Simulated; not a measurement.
# Ab initio dynamics of molten SrI2 (135 atoms), part 3 of 3

What local order and mobility does SrI2 (135 atoms) show in DFT dynamics?

Kohn-Sham DFT, PBE+D3(BJ), PAW (set soft_2, large core), plane waves.

The cell: 45 Sr and 90 I. Sampling is at Γ alone, for a cell whose shortest periodic width is 19 Å. Spin–orbit coupling is left out.

So far. Step 4 (Brought to 900 K): Over the second half of 600 fs the temperature averages 904 K with swings of 80 K r.m.s. From first frame to last Sr has the largest mean square displacement, 0.89 Å² at the end; the farthest move is 1.84 Å. The run spans 0.60 ps, too short for its means to be equilibrium values. Step 5 (Liquid at 900 K): Over the second half of 3060 fs the temperature averages 902 K with swings of 68 K r.m.s. The conserved energy stays within 0.028 meV/atom, peak to peak.

**6. Structure statistics late in the run**

The g(r) is a mean over the second half; what follows it is taken at the last frame.

Density 4.01 g/cm³, 47.17 Å³ an atom.

Mean of 14 frames. g(r), total and by pair (bins of 0.1 Å):

| r (Å) | total | I-I | I-Sr | Sr-Sr |
| --- | --- | --- | --- | --- |
| 2.75 | 0.01 | 0.00 | 0.01 | 0.00 |
| 2.85 | 0.09 | 0.00 | 0.21 | 0.00 |
| 2.95 | 0.48 | 0.00 | 1.07 | 0.00 |
| 3.05 | 1.25 | 0.00 | 2.80 | 0.00 |
| 3.15 | 1.78 | 0.00 | 4.00 | 0.00 |
| 3.25 | 2.16 | 0.02 | 4.85 | 0.00 |
| 3.35 | 1.91 | 0.02 | 4.27 | 0.00 |
| 3.45 | 1.70 | 0.13 | 3.70 | 0.00 |
| 3.55 | 1.33 | 0.29 | 2.71 | 0.00 |
| 3.65 | 1.22 | 0.68 | 2.07 | 0.00 |
| 3.75 | 1.11 | 0.90 | 1.60 | 0.00 |
| 3.85 | 1.18 | 1.48 | 1.16 | 0.05 |
| 3.95 | 1.23 | 1.84 | 0.92 | 0.02 |
| 4.05 | 1.17 | 1.96 | 0.64 | 0.13 |
| 4.15 | 1.24 | 2.21 | 0.53 | 0.23 |
| 4.25 | 1.23 | 2.15 | 0.55 | 0.29 |
| 4.35 | 1.20 | 2.15 | 0.38 | 0.60 |
| 4.45 | 1.18 | 2.03 | 0.39 | 0.88 |
| 4.55 | 1.12 | 1.84 | 0.43 | 0.93 |
| 4.65 | 1.14 | 1.80 | 0.45 | 1.29 |
| 4.75 | 1.08 | 1.58 | 0.44 | 1.63 |
| 4.85 | 0.98 | 1.33 | 0.47 | 1.57 |
| 4.95 | 0.88 | 1.18 | 0.38 | 1.69 |
| 5.05 | 0.91 | 1.07 | 0.49 | 1.93 |
| 5.15 | 0.91 | 1.03 | 0.51 | 2.05 |
| 5.25 | 0.86 | 0.89 | 0.58 | 1.87 |
| 5.35 | 0.84 | 0.84 | 0.53 | 2.09 |
| 5.45 | 0.80 | 0.75 | 0.58 | 1.88 |
| 5.55 | 0.76 | 0.69 | 0.62 | 1.57 |
| 5.65 | 0.74 | 0.61 | 0.69 | 1.48 |
| 5.75 | 0.75 | 0.66 | 0.70 | 1.32 |
| 5.85 | 0.85 | 0.80 | 0.79 | 1.28 |
| 5.95 | 0.84 | 0.73 | 0.89 | 1.10 |
| 6.05 | 0.87 | 0.76 | 0.89 | 1.24 |
| 6.15 | 0.98 | 0.88 | 0.99 | 1.34 |
| 6.25 | 1.00 | 0.90 | 1.06 | 1.22 |
| 6.35 | 0.93 | 0.93 | 0.89 | 1.13 |
| 6.45 | 1.08 | 1.08 | 1.08 | 1.12 |
| 6.55 | 1.05 | 0.92 | 1.21 | 0.93 |
| 6.65 | 1.07 | 0.96 | 1.19 | 1.04 |
| 6.75 | 1.07 | 0.94 | 1.23 | 0.93 |
| 6.85 | 1.06 | 0.84 | 1.32 | 0.89 |
| 6.95 | 1.05 | 0.86 | 1.34 | 0.65 |
| 7.05 | 1.09 | 0.92 | 1.35 | 0.70 |

Bonds by pair of elements; cutoffs follow the first minimum of g(r), held within bounds set by covalent radii, and pairs that aren't listed don't count as bonded:

| pair A-B | cutoff (Å) | bonds | mean length (Å) | spread (Å) | shortest (Å) | B about A | A about B |
| --- | --- | --- | --- | --- | --- | --- | --- |
| I-Sr | 4.43 | 303 | 3.51 | 0.348 | 2.89 | 3.37 | 6.73 |

How many atoms have how many bonded neighbours:

| element | mean | 2 | 3 | 4 | 5 | 6 | 7 | 8 |
| --- | --- | --- | --- | --- | --- | --- | --- | --- |
| I | 3.37 | 9 | 44 | 32 | 5 | 0 | 0 | 0 |
| Sr | 6.73 | 0 | 0 | 0 | 3 | 9 | 30 | 3 |

Bond angles, per cent of each kind in bins of 5°:

| angle (°) | I-Sr-I | Sr-I-Sr |
| --- | --- | --- |
| 50–55 | 0.2 | 0.0 |
| 55–60 | 1.0 | 0.0 |
| 60–65 | 5.0 | 0.0 |
| 65–70 | 7.4 | 1.3 |
| 70–75 | 9.2 | 1.3 |
| 75–80 | 9.7 | 6.0 |
| 80–85 | 9.0 | 7.6 |
| 85–90 | 6.4 | 9.9 |
| 90–95 | 5.2 | 11.7 |
| 95–100 | 5.0 | 8.6 |
| 100–105 | 3.6 | 7.0 |
| 105–110 | 2.8 | 10.7 |
| 110–115 | 2.5 | 5.7 |
| 115–120 | 2.1 | 5.0 |
| 120–125 | 3.6 | 1.6 |
| 125–130 | 3.5 | 2.6 |
| 130–135 | 5.5 | 3.1 |
| 135–140 | 3.3 | 2.9 |
| 140–145 | 3.5 | 4.4 |
| 145–150 | 3.0 | 3.7 |
| 150–155 | 3.0 | 2.1 |
| 155–160 | 1.9 | 1.6 |
| 160–165 | 1.8 | 1.0 |
| 165–170 | 0.8 | 0.5 |
| 170–175 | 0.8 | 1.3 |
| 175–180 | 0.1 | 0.3 |

Bond angles (no mean is given where the spread exceeds 20°):

| angle | count | mean (°) | spread (°) |
| --- | --- | --- | --- |
| I-Sr-I | 879 | - | - |
| Sr-I-Sr | 383 | - | - |

Bond length by coordination (bonds to H left out):

| element | coordination | atoms | mean bond length (Å) |
| --- | --- | --- | --- |
| I | 2 | 9 | 3.24 |
| I | 3 | 44 | 3.44 |
| I | 4 | 32 | 3.57 |
| I | 5 | 5 | 3.73 |
| Sr | 5 | 3 | 3.46 |
| Sr | 6 | 9 | 3.48 |
| Sr | 7 | 30 | 3.51 |
| Sr | 8 | 3 | 3.57 |

First main peaks of g(r), for some of the pairs, lie near 3.3 Å (I-Sr). Counting bonds as in the table, 49 % of I atoms have 3 and 67 % of Sr atoms have 7 bonded neighbours. Bonds at I atoms with 2 neighbours average 3.24 Å, against 3.73 Å at those with 5.

**7. Single point at the last frame**

The last frame is solved once more, with the analyses that the dynamics left out.

Contents of input.yaml:

```yaml
crystal:
  lattice:
    - [18.5353, 0.0, 0.0]
    - [0.0, 18.5353, 0.0]
    - [0.0, 0.0, 18.5353]
  atoms:
    - { symbol: Sr, position: [0.39475, 0.18122, 0.53905] }
    - { symbol: Sr, position: [0.95213, 0.32045, 0.56025] }
    - { symbol: Sr, position: [0.62001, 0.83381, 0.92384] }
    - { symbol: Sr, position: [0.26336, 0.2945, 0.73762] }
    - { symbol: Sr, position: [0.566, 0.12836, 0.74695] }
    - { symbol: Sr, position: [0.4579, 0.57635, 0.76565] }
    - { symbol: Sr, position: [0.9772, 0.70881, 0.6909] }
    - { symbol: Sr, position: [0.99845, 0.38755, 0.05935] }
    - { symbol: Sr, position: [0.72802, 0.9091, 0.61591] }
    - { symbol: Sr, position: [0.38345, 0.22415, 0.22387] }
    - { symbol: Sr, position: [0.49247, 0.35192, 0.93347] }
    - { symbol: Sr, position: [0.9414, 0.52706, 0.36961] }
    - { symbol: Sr, position: [0.30935, 0.95859, 0.86841] }
    - { symbol: Sr, position: [0.39931, 0.88401, 0.60511] }
    - { symbol: Sr, position: [0.67956, 0.55271, 0.43704] }
    - { symbol: Sr, position: [0.94223, 0.02455, 0.3145] }
    - { symbol: Sr, position: [0.77686, 0.97086, 0.11234] }
    - { symbol: Sr, position: [0.77681, 0.61698, 0.19092] }
    - { symbol: Sr, position: [0.01916, 0.87791, 0.90342] }
    - { symbol: Sr, position: [0.68467, 0.12879, 0.52116] }
    - { symbol: Sr, position: [0.14789, 0.11794, 0.43862] }
    - { symbol: Sr, position: [0.47919, 0.70398, 0.37749] }
    - { symbol: Sr, position: [0.1201, 0.80815, 0.43104] }
    - { symbol: Sr, position: [0.91822, 0.74066, 0.04981] }
    - { symbol: Sr, position: [0.84299, 0.19911, 0.79975] }
    - { symbol: Sr, position: [0.18961, 0.57093, 0.53971] }
    - { symbol: Sr, position: [0.21172, 0.50438, 0.94543] }
    - { symbol: Sr, position: [0.20159, 0.19108, 0.98572] }
    - { symbol: Sr, position: [0.16443, 0.32338, 0.25811] }
    - { symbol: Sr, position: [0.45095, 0.97052, 0.10768] }
    - { symbol: Sr, position: [0.01292, 0.41295, 0.78536] }
    - { symbol: Sr, position: [0.27968, 0.53372, 0.21159] }
    [... 97 atom lines left out ...]
    - { symbol: I, position: [0.40366, 0.17596, 0.73032] }
    - { symbol: I, position: [0.60924, 0.45171, 0.76719] }
    - { symbol: I, position: [0.42374, 0.38251, 0.76844] }
    - { symbol: I, position: [0.21024, 0.19211, 0.58883] }
    - { symbol: I, position: [0.57216, 0.24467, 0.58963] }
    - { symbol: I, position: [0.88191, 0.92061, 0.96324] }
kpoints:
  mp_grid: { grid: [1, 1, 1] }
hamiltonian:
  xc: pbe
  pseudopotentials: { kind: paw, core: large }
  dispersion: d3bj
scf:
  occupations: { method: fermi_dirac, width: 0.078 }
output:
  forces: true
  stress: true
  populations: true
  dos:
    method: { smearing: { sigma: 0.08 } }
    de: 0.1
    projected: { site_lists: { I: [I], Sr: [Sr] } }
  eigenvalues: true
  write_density: true
  write_potential: true
  volumetric_format: npy
  elf: true
```

Command:

```bash
$ dft run input.yaml --threads 32 --pin off --max-ram 143360MiB --backend cuda --events-out ev --progress --plain --runs-dir out
```

Numbers of over 12 decimals in the logs are rounded to 6 here.

Output:

```text
[...]
GPU FFT provider: cuFFT
GPU libraries: cuBLAS 13.8.1, cuFFT 12.4.0, cuSOLVER 12.3.2
[...]
Crystal: 135 atoms, lattice volume = 6367.938 Å³
Basis set: ecut = 420 eV, 124289 PW (Γ), exchange–correlation on 250×250×250 points (8 copies of the dense FFT grid, shifted against one another)
Bands: 675, of which v1, the nominal top of the filled ones, is band 540 counted from 1 (539 counted from 0)
Symmetry: 1 space group operations
[...]
k-points: 1
[...]
GPU buffer pool allocated for 1953125 grid points (all kernels)
[...]
SCF iter   1: F=—  HF=-624867.228517 eV  |F-HF|=—  |Δ(HF+E_count)|=         —  Δρ=2.74e-2  dr2=1.49e2  ethr=3.10e-3  ⟨swp⟩=14.0  Hψ=4765  notcnv=0
[...]
SCF iter  10: F=-624820.629386 eV  HF=-624820.629386 eV  |F-HF|=4.55e-8  |Δ(HF+E_count)|=   7.30e-7  Δρ=5.60e-7  dr2=5.02e-8  ethr=9.26e-12  ⟨swp⟩=30.0  Hψ=7359  notcnv=0
SCF 1 converged in 10 iterations: F = -624820.629386 eV  dr2 = 5.02e-8
[...]
SCF converged after 10 iterations
Free energy (F): -624820.629386 eV
[...]
Internal energy: -624820.629379 eV  (E = F + TS)
E sigma→0 (E₀):  -624820.629382 eV
Entropy (-TS):   -0.000006 eV (-0.000 meV/atom)
Fermi energy:    4.402899 eV
[...]
--- Forces (eV/Å), atoms counted from 1 ---
[... 135 lines of forces left out ...]
  max |Σ_I F_I| component: 1.64e-4 eV/Å
--- Stress (GPa, compression-positive) ---
       -0.488936      -0.033321      -0.256921
       -0.033321      -0.448397       0.032933
       -0.256921       0.032933      -0.356158
  P = ⅓ Tr σ = -0.4312 GPa (-4.312 kbar)
--- Band table (eV) ---
[... left out ...]
--- Löwdin populations: 135 sites ---
  site symbol       q [e]
[... 135 lines, one an atom, left out ...]
  spilling = 0.011155 (of n_electrons = 1080.000000)
```

Wall time 4.3 s (1 × NVIDIA GB200 with 32 threads of Arm Neoverse V2, shared host); peak memory 1.8 GiB.

That memory is the host's; the program planned up to 13.6 GiB on the GPU.

The run gave:

- free energy: -624820.6294 eV
- free energy per atom: -4628.3010 eV/atom
- SCF cycles: 10
- pressure: -0.4312 GPa
- r.m.s. force component: 0.4797 eV/Å
- longest force: 1.967 eV/Å
- Fermi energy: 4.403 eV
- gap (highest filled to lowest empty level): 2.128 eV
- spilling of the projection: 0.01115

Neighbours are counted within 4.43 Å (I-Sr), the cutoffs taken from the dynamics.

Length of the force by element and coordination:

| element | coordination | atoms | mean length of the force (eV/Å) | spread | least | most |
| --- | --- | --- | --- | --- | --- | --- |
| I | all | 90 | 0.715 | 0.381 | 0.0956 | 1.92 |
| I | 2 | 9 | 0.671 | 0.371 | 0.231 | 1.50 |
| I | 3 | 44 | 0.692 | 0.340 | 0.0957 | 1.47 |
| I | 4 | 32 | 0.753 | 0.420 | 0.196 | 1.92 |
| I | 5 | 5 | 0.750 | 0.444 | 0.336 | 1.60 |
| Sr | all | 45 | 0.747 | 0.449 | 0.148 | 1.97 |
| Sr | 5 | 3 | 0.593 | 0.0882 | 0.517 | 0.717 |
| Sr | 6 | 9 | 0.609 | 0.419 | 0.221 | 1.72 |
| Sr | 7 | 30 | 0.787 | 0.427 | 0.148 | 1.97 |
| Sr | 8 | 3 | 0.910 | 0.737 | 0.306 | 1.95 |

Löwdin charges by element and coordination (they lack the spilled electrons, 0.089 e an atom on average):

| element | coordination | atoms | mean charge (e) | spread | least | most |
| --- | --- | --- | --- | --- | --- | --- |
| I | all | 90 | -0.656 | 0.0168 | -0.694 | -0.615 |
| I | 2 | 9 | -0.665 | 0.0162 | -0.694 | -0.642 |
| I | 3 | 44 | -0.657 | 0.018 | -0.694 | -0.620 |
| I | 4 | 32 | -0.653 | 0.0154 | -0.675 | -0.615 |
| I | 5 | 5 | -0.654 | - | -0.661 | -0.651 |
| Sr | all | 45 | 1.58 | 0.0139 | 1.54 | 1.61 |
| Sr | 5 | 3 | 1.59 | 0.0178 | 1.56 | 1.60 |
| Sr | 6 | 9 | 1.59 | - | 1.58 | 1.60 |
| Sr | 7 | 30 | 1.58 | 0.014 | 1.54 | 1.61 |
| Sr | 8 | 3 | 1.58 | - | 1.57 | 1.59 |

Density of states as counts of states in windows of 1 eV (from the Fermi level), total and some projections:

| from (eV) | to (eV) | total | I p | I s |
| --- | --- | --- | --- | --- |
| -18 | -17 | 18.3 | 0.2 | 0.2 |
| -17 | -14 | 0.0 | 0.0 | 0.0 |
| -14 | -13 | 67.7 | 0.2 | 63.4 |
| -13 | -12 | 105.9 | 0.4 | 102.2 |
| -12 | -11 | 6.5 | 0.0 | 6.2 |
| -11 | -5 | 0.0 | 0.0 | 0.0 |
| -5 | -4 | 89.6 | 80.4 | 0.6 |
| -4 | -3 | 200.1 | 189.2 | 0.8 |
| -3 | -2 | 188.6 | 181.4 | 0.5 |
| -2 | -1 | 61.7 | 59.6 | 0.2 |
| -1 | 0 | 0.3 | 0.3 | 0.0 |
| 0 | 1 | 0.2 | 0.0 | 0.0 |
| 1 | 2 | 44.4 | 2.0 | 0.9 |

The curve was stored every 0.100 eV, coarse against its broadening of 0.08 eV, so these counts are rough.

Between -26 and -18 eV lie 252 more states.

The stored curve holds about 990 of the 1080 electrons; the rest, give or take the few that broadening carries across the Fermi level, lie in deeper levels below its range.

Not all projections were asked for or kept, so they needn't add up to the total.

The levels nearest the highest filled one (over half full), pooled over k-points and spins:

| level less the highest filled one (eV) | occupation |
| --- | --- |
| -0.372 | 2 |
| -0.322 | 2 |
| -0.27 | 2 |
| -0.254 | 2 |
| -0.166 | 2 |
| 0 | 2 |
| 2.13 | 0 |
| 2.36 | 0 |
| 2.53 | 0 |
| 2.57 | 0 |
| 2.65 | 0 |
| 2.69 | 0 |

Mean Löwdin charges: I -0.66, Sr +1.58 e (they miss 1.1 % of the electrons, so they add up to more than the cell's charge).

The surroundings of Sr20, which has 5 bonded neighbours where the commonest count for Sr is 7, nearest first, numbered as they follow in the input and with coordinates relative to it.

| atom | x | y | z | distance (Å) | bonds | Löwdin charge (e) | Fx | Fy | Fz (eV/Å) |
| --- | --- | --- | --- | --- | --- | --- | --- | --- | --- |
| Sr20 | 0.00 | 0.00 | 0.00 | 0.00 | 5 | 1.56 | -0.30 | -0.07 | -0.41 |
| I120 | 0.79 | 2.01 | -2.33 | 3.18 | 2 | -0.65 | 0.37 | -0.08 | 0.48 |
| I134 | -2.09 | 2.15 | 1.27 | 3.25 | 3 | -0.63 | 0.00 | -0.70 | 0.23 |
| I100 | -2.04 | -1.64 | -2.12 | 3.37 | 2 | -0.64 | -0.01 | 0.56 | 0.76 |
| I54 | 2.21 | -2.76 | -0.79 | 3.63 | 4 | -0.67 | 0.09 | 0.61 | -0.04 |
| I75 | 0.95 | -1.04 | 4.00 | 4.24 | 4 | -0.67 | -0.08 | -0.28 | -0.52 |
| Sr40 | -0.51 | 0.01 | -4.36 | 4.39 | 7 | 1.56 | 0.19 | 0.25 | -0.24 |
| I110 | 1.79 | 3.03 | 2.74 | 4.47 | 3 | -0.64 | 0.40 | -0.60 | -1.06 |
| Sr9 | 0.80 | -4.07 | 1.76 | 4.51 | 7 | 1.58 | -0.44 | -0.81 | 0.27 |
| I122 | -2.78 | -2.42 | 2.69 | 4.56 | 3 | -0.67 | -0.14 | -0.97 | -1.10 |

The column of bonds counts only the pairs I-Sr within 4.43 Å; other neighbours, such as metal atoms beside each other in a compound, aren't counted, and periodic images can show an atom twice.

**8. Results**

| Quantity | Value |
| --- | --- |
| mean temperature, second half (liquid at 900 K) | 901.6 K |
| temperature swing, second half (liquid at 900 K) | 68.42 K |
| mean pressure, second half (liquid at 900 K) | -0.0345 GPa |
| slope of the conserved energy against time, by least squares (liquid at 900 K) | -0.0009 meV/atom/ps |
| free energy per atom | -4628.3010 eV/atom |
| pressure | -0.4312 GPa |
| r.m.s. force component | 0.4797 eV/Å |
| gap (highest filled to lowest empty level) | 2.128 eV |
| wall time of the 5 DFT runs | 22 min |

In words: Melting at 1350 K: by the end of the lags followed (0.32 ps), the least mobile element has a mean square displacement of 0.71 Å², too little over such short lags to show that the memory of the start is lost. Liquid at 900 K: by the end of the lags followed (1.53 ps), the least mobile element has a mean square displacement of 2.3 Å². Liquid at 900 K: the slope of the later half of the mean square displacement gives diffusion coefficients of about 2.2e-5 cm²/s (I); over so short a run these are rough. Liquid at 900 K: counting bonds as in the table, 49 % of I atoms have 3 and 67 % of Sr atoms have 7 bonded neighbours. The highest filled and lowest empty levels differ by 2.13 eV (at Γ alone); a semilocal functional tends to put such gaps too low. In a disordered cell it changes from sample to sample and from frame to frame.

**Limits.** The pressure of a single frame lacks the kinetic term, about 0.26 GPa here.

[Logs are printed without paths, hosts, clocks, repeated set-up lines and the standing remarks that a program may print on its own settings, such as how far it seeks lower states.]

[Hosts, paths, dates, database ids (printed as entryN), source tags and the programs' standing remarks are cut or masked in the printed files.]
